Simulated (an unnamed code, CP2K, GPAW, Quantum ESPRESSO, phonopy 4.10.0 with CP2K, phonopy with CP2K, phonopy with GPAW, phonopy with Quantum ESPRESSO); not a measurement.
# LiSc (Pm-3m): zone-centre modes from displaced atoms, part 3 of 3

Wanted: relaxed cell and Γ modes of LiSc (Pm-3m), from more than one program.

unnamed code; DFT LDA, scalar-relativistic, plane waves, PAW (first level; the others are named where they enter).

So far, highest optical zone-centre mode (no LO-TO term) (cm⁻¹): step 6 (linear response in the unnamed code, LDA) 372; step 8 (force constants by phonopy, Quantum ESPRESSO LDA) 372; step 11 (force constants by phonopy, GPAW LDA) 373.

The structure was built from a prototype and need not be the compound's stable phase.

## Step 13: Forces on displaced atoms, CP2K GFN1-xTB

Extended tight binding keeps a minimal basis and fitted matrix elements, to save cost against DFT; its parameters were fitted to molecules.

This step: GFN1-xTB tight binding, periodic (CP2K 2026.2).

The input, forces.py:

```python
import os
import numpy as np
from ase.io import read, write
from ase.calculators.cp2k import CP2K
from glob import glob

INP = '''&FORCE_EVAL
 &DFT
  &QS
   METHOD xTB
   EPS_DEFAULT 1E-12
   &XTB
    GFN_TYPE 1
    DO_EWALD T
    CHECK_ATOMIC_CHARGES F
   &END
  &END
  &POISSON
   &EWALD
    EWALD_TYPE SPME
    ALPHA 1.0
    GMAX 75
   &END
  &END
  &KPOINTS
   SCHEME MONKHORST-PACK 12 12 12
   GAMMA_CENTERED T
  &END
  &SCF
   EPS_SCF 1E-6
   SCF_GUESS ATOMIC
   ADDED_MOS 8
   &DIAGONALIZATION
   &END
   &MIXING
    METHOD BROYDEN_MIXING
    ALPHA 0.2
    NBUFFER 10
   &END
   &SMEAR
    METHOD FERMI_DIRAC
    ELECTRONIC_TEMPERATURE 1160
   &END
  &END
 &END
&END'''

def calculator(label):
    return CP2K(command='mpirun -n 2 cp2k.psmp -s', label=label, xc=None, basis_set=None, basis_set_file=None, potential_file=None,
                pseudo_potential=None, cutoff=None, max_scf=200, poisson_solver=None, stress_tensor=False, print_level='MEDIUM', inp=INP)

forces = []
for name in sorted(glob('POSCAR-*')):
    atoms = read(name, format='vasp')
    atoms.calc = calculator(name.replace('POSCAR', 'disp'))
    forces.append(atoms.get_forces())
    print(name, 'energy', round(atoms.get_potential_energy(), 6), 'eV  largest force', round(float(abs(forces[-1]).max()), 5), 'eV/A', flush=True)
    atoms.calc.close()
np.save('forces.npy', np.array(forces))
```

The input, POSCAR:

```
Li Sc
 1.0000000000000000
     3.3947648905136738   -0.0000000000000000   -0.0000000000000000
    -0.0000000000000000    3.3947648905136738    0.0000000000000000
    -0.0000000000000000    0.0000000000000000    3.3947648905136738
 Li  Sc 
   1   1
Direct
 -0.0000000000000000 -0.0000000000000000  0.0000000000000000
  0.5000000000000000  0.5000000000000000  0.5000000000000000
```

The input, displace.py:

```python
import phonopy
from phonopy.interface.calculator import read_crystal_structure, write_supercells_with_displacements

cell, info = read_crystal_structure('POSCAR', interface_mode='vasp')
ph = phonopy.Phonopy(cell, supercell_matrix=[1, 1, 1], primitive_matrix='P')
ph.generate_displacements(distance=0.03)
write_supercells_with_displacements('vasp', ph.supercell, ph.supercells_with_displacements)
ph.save('phonopy_disp.yaml')
print(len(ph.supercells_with_displacements), 'displaced supercells of', len(ph.supercell), 'atoms')
```

Run with:

```sh
python displace.py
python forces.py
```

What it wrote:

```text
POSCAR-001 energy -39.434833 eV  largest force 0.01573 eV/A
POSCAR-002 energy -39.434833 eV  largest force 0.01573 eV/A
```

The largest force component is 0.016 eV/Å.

## Step 14: Force constants by phonopy, CP2K GFN1-xTB

The input, phonons.py:

```python
import numpy as np
import phonopy

ph = phonopy.load('phonopy_disp.yaml', produce_fc=False, is_nac=False)
f = np.load('forces.npy')
ph.forces = f - f.mean(axis=1, keepdims=True)
ph.produce_force_constants()
ph.symmetrize_force_constants()
ph.run_qpoints([[0, 0, 0]])
print('THz', np.round(ph.qpoints.frequencies[0], 3))
ph.set_irreps([0, 0, 0], degeneracy_tolerance=0.05)
ph.show_irreps()
```

Run with:

```sh
python phonons.py
```

What it wrote:

```text
THz [-0.    -0.     0.     4.616  4.616  4.616]

-------------------------------
  Irreducible representations
-------------------------------
q-point: [0. 0. 0.]
Point group: m-3m
Point group at q-point: m-3m

Original rotation matrices:

     1         2         3         4         5         6
 --------  --------  --------  --------  --------  --------
  1  0  0  -1  0  0   0 -1  0   0  1  0  -1  0  0   1  0  0
  0  1  0   0 -1  0   1  0  0  -1  0  0   0 -1  0   0  1  0
  0  0  1   0  0 -1   0  0  1   0  0 -1   0  0  1   0  0 -1

     7         8         9        10        11        12
 --------  --------  --------  --------  --------  --------
[...]
13        14        15        16        17        18
 --------  --------  --------  --------  --------  --------
[...]
37        38        39        40        41        42
[...]
43        44        45        46        47        48
[...]
Transformation matrix:

 1.000  0.000  0.000
 0.000  1.000  0.000
 0.000  0.000  1.000

[...]
C4        S4       C4^2       sgh       C2        sgd
[...]
C4^2       sgh       C2        sgd       C3        S6
[...]
C2        sgd       C3        S6        C4        S4
[...]
C3        S6        C2        sgd       C3        S6
[...]
C4        S4        C3        S6        C4        S4
[...]
C3        S6        C2        sgd       C3        S6
 --------  --------  --------  --------  --------  --------
[...]
C2        sgd       C3        S6        C4        S4
 --------  --------  --------  --------  --------  --------
[...]
0  0 -1   0  0  1   0  0 -1   0  0  1   0  0 -1   0  0  1
  0 -1  0   0  1  0  -1  0  0   1  0  0   0  1  0   0 -1  0

Character table:

  1 (  -0.000): T1u
    ( 3,   0.0) ( 3, 180.0) ( 1,   0.0) ( 1, 180.0) ( 1, 180.0) ( 1,   0.0)
    ( 1,   0.0) ( 1, 180.0) ( 1, 180.0) ( 1,   0.0) ( 1, 180.0) ( 1,   0.0)
    ( 1, 180.0) ( 1,   0.0) ( 1, 180.0) ( 1,   0.0) ( 0,   0.0) ( 0,   0.0)
[...]
4 (   4.616): T1u
[...]
( 0,   0.0) ( 0,   0.0) ( 1, 180.0) ( 1,   0.0) ( 0,   0.0) ( 0,   0.0)
    ( 1, 180.0) ( 1,   0.0) ( 0,   0.0) ( 0,   0.0) ( 1,   0.0) ( 1, 180.0)
```

Numbers from this step:

```
highest optical zone-centre mode (no LO-TO term) : 154.0 cm⁻¹
lowest optical zone-centre mode                  : 154.0 cm⁻¹
```

No LO-TO term; unit eigenvectors of the mass-weighted matrix. The modes at Γ (shares of kinetic energy by element, %):

```csv
mode,frequency (cm⁻¹),symmetry,Li %,Sc %
1,0.0,T1u,13,87
2,0.0,T1u,13,87
3,0.0,T1u,13,87
4,154.0,T1u,87,13
5,154.0,T1u,87,13
6,154.0,T1u,87,13
```

The highest optical mode goes from 372 cm⁻¹ in the first level to 154 cm⁻¹ in the same cell, which was relaxed with LDA and not with GFN1-xTB.

## Step 15: Side by side: unnamed-code LDA and CP2K GFN1-xTB

Numbers from this step:

```yaml
root_mean_square_difference: 217.6 cm⁻¹
largest_difference: 217.6 cm⁻¹
```

Optical modes, paired by symmetry label. Frequencies side by side, by row:

```csv
q (reciprocal lattice),mode,unnamed-code LDA (cm⁻¹),CP2K GFN1-xTB (cm⁻¹)
0 0 0,4,371.6,154
0 0 0,5,371.6,154
0 0 0,6,371.6,154
```

The largest difference on the solved modes is 217.6 cm⁻¹, 59 % of the first level's highest frequency, on a mode that goes from 372 to 154 cm⁻¹.

## Step 16: All levels side by side

Results are set side by side.

Optical modes at the zone centre, no LO-TO term. Levels:

```csv
level,volume (Å³/atom),highest (cm⁻¹),median (cm⁻¹),lowest optical (cm⁻¹),imaginary modes,CPU time (s)
unnamed-code LDA,19.56,371.6,371.6,371.6,0,18.2
Quantum ESPRESSO LDA PseudoDojo 70,19.56,371.8,371.8,371.8,0,-
GPAW LDA 400,19.56,373.1,373.1,373.1,0,-
CP2K GFN1-xTB,19.56,154,154,154,0,-
```

The highest mode spans 154.0 to 373.1 cm⁻¹ over the rows.

## Step 17: Summary of results

```yaml
space_group_after_relaxation: Pm-3m
volume_per_atom: 19.6 Å³
highest_and_lowest_optical_mode_dft_lda: 372 and 372 cm⁻¹
highest_and_lowest_optical_mode_quantum_espresso_lda_pseudodojo_70: 372 and 372 cm⁻¹
highest_and_lowest_optical_mode_gpaw_lda_400: 373 and 373 cm⁻¹
highest_and_lowest_optical_mode_cp2k_gfn1_xtb: 154 and 154 cm⁻¹
highest_optical_zone_centre_mode_no_lo_to_term_first_level: 371.6 cm⁻¹
```

What this shows: With unnamed-code LDA the optical modes of LiSc at the zone centre lie at 372 cm⁻¹, so it is stable at Γ. In the first level's cell, Quantum ESPRESSO LDA PseudoDojo 70 misses unnamed-code LDA by 0.073 %, and CP2K GFN1-xTB, the farthest of those kept, misses it by 59 % of its highest frequency (root mean square). Of the further levels Quantum ESPRESSO LDA PseudoDojo 70 and GPAW LDA 400 stand closest, 0.33 % apart by the same measure. Where modes are paired by rank, a crossing of modes can hide larger changes than these shares show. Run on this crystal but set aside and not shown: CP2K LDA DZVP-MOLOPT-SR-GTH (Gaussian sets with semicore s-block shells gave wrong forces in tests; it missed the first level by 0.38 % in the root mean square). No row of the table has an imaginary mode at the zone centre; other wavevectors were not solved. Fitted and semiempirical models are trusted only near the systems that they were fitted to. These are harmonic frequencies at zero temperature: anharmonic shifts and linewidths and thermal expansion are left out. In a metal the frequencies hang on the k mesh and the smearing, most of all near Kohn anomalies. The structure is a hypothetical one, built on a prototype. The electrons are smeared by 0.0999611 and 0.1 eV in the forces, which acts like an electron temperature; in a metal or semimetal, modes can move by several per cent with it and with the k mesh.

[Host names and launcher messages were left out of these logs when they were recorded.]

[Logs are printed without paths, hosts, clocks, repeated set-up lines and the standing remarks that a program may print on its own settings, such as how far it seeks lower states.]

[Hosts, paths, dates, database ids (printed as entryN), source tags and the programs' standing remarks are cut or masked in the printed files.]

[This study's Quantum ESPRESSO runs used version 7.5.]
